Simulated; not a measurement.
# ZrGe (model cell, started as rocksalt type): vibrational entropy S against temperature, fitted and tested on a withheld row

System: ZrGe (model cell, started as rocksalt type), 1 Zr and 1 Ge in the cell, space group Fm-3m. Cell as run: a = 3.827, b = 3.827, c = 3.827 Å, angles 60.0, 60.0, 60.0°, 2 atoms. From the study “Lattice dynamics of ZrGe (model cell, started as rocksalt type)”.

Method: DFT PBEsol, scalar-relativistic, plane waves, PAW. Settings shared by all rows: cutoff 420 eV, 16×16×16 k-mesh, 4×4×4 q-mesh, Methfessel-Paxton occupations, smearing width 0.2 eV. The starting cell was built on a prototype and not taken from a measurement, so the phase need not exist. These are harmonic frequencies at zero temperature: anharmonic shifts, linewidths and thermal expansion are left out.

Harmonic thermodynamic functions per atom, from the density of states. Interpolated from a 4×4×4 q mesh.

Computed values, one withheld:

```tsv
temperature (K)	vibrational entropy S (J/mol-atom/K)
0	0.00
50	2.15
100	8.95
200	21.77
300	?
400	37.70
500	43.09
600	47.55
700	51.34
800	54.63
900	57.54
1000	60.15
```

**Question.** Choose a law, fit it, and give the withheld vibrational entropy S (temperature = 300 K).

**Law.** At high temperature the harmonic entropy is S = 3R [ln(T/θ₀) + 1] + b/T², with kθ₀ the geometric mean of ħω, so S − 3R ln T is a straight line in 1/T² (3R = 24.943 J/(mol K), T in K). Only rows from 300 K up are used. In symbols, S − 3R ln T = c0 + c1 (10⁴/T²), with vibrational entropy S in J/mol-atom/K.

**Fit.** Least squares on 7 rows: the means are 0.026951 for 10⁴/T² and -112.02 for S − 3R ln T; the sums about the means are Sxx = 0.00210642 and Sxy = 0.016171. So c1 = Sxy/Sxx = 7.677 and c0 = -112.02 − c1 × 0.026951 = -112.227.

```tsv
temperature (K)	10⁴/T²	S − 3R ln T	computed	fit	computed − fit
400	0.0625	-111.7475	37.70	37.700	0.000
500	0.04	-111.9235	43.09	43.094	-0.004
600	0.027778	-112.0112	47.55	47.547	0.003
700	0.020408	-112.0662	51.34	51.336	0.004
800	0.015625	-112.1069	54.63	54.630	0.000
900	0.012346	-112.1349	57.54	57.543	-0.003
1000	0.01	-112.1529	60.15	60.153	-0.003
```

The intercept is 3R (1 − ln θ₀), so θ₀ = exp(1 − c0/3R) = 245 K, or 170 cm⁻¹.

**Prediction.** At temperature = 300 K, 10⁴/T² = 0.11111, the fit gives S − 3R ln T = -111.3740, so the law predicts 30.898 J/mol-atom/K. The computed value is 30.89 J/mol-atom/K, 0.008 below the prediction (under 0.1 % of it). The row lies beyond the fitted rows, so this is an extrapolation.

Run time: 8.3 min on 8 threads of AMD EPYC 7R43 (Zen 3), shared host (DFPT phonons, PBEsol, ZrGe, 2 atoms, k-mesh 16×16×16, cutoff 420 eV, q-mesh 4×4×4).

[Logs are printed without paths, hosts, clocks, repeated set-up lines and the standing remarks that a program may print on its own settings, such as how far it seeks lower states.]

[Hosts, paths, dates, database ids (printed as entryN), source tags and the programs' standing remarks are cut or masked in the printed files.]
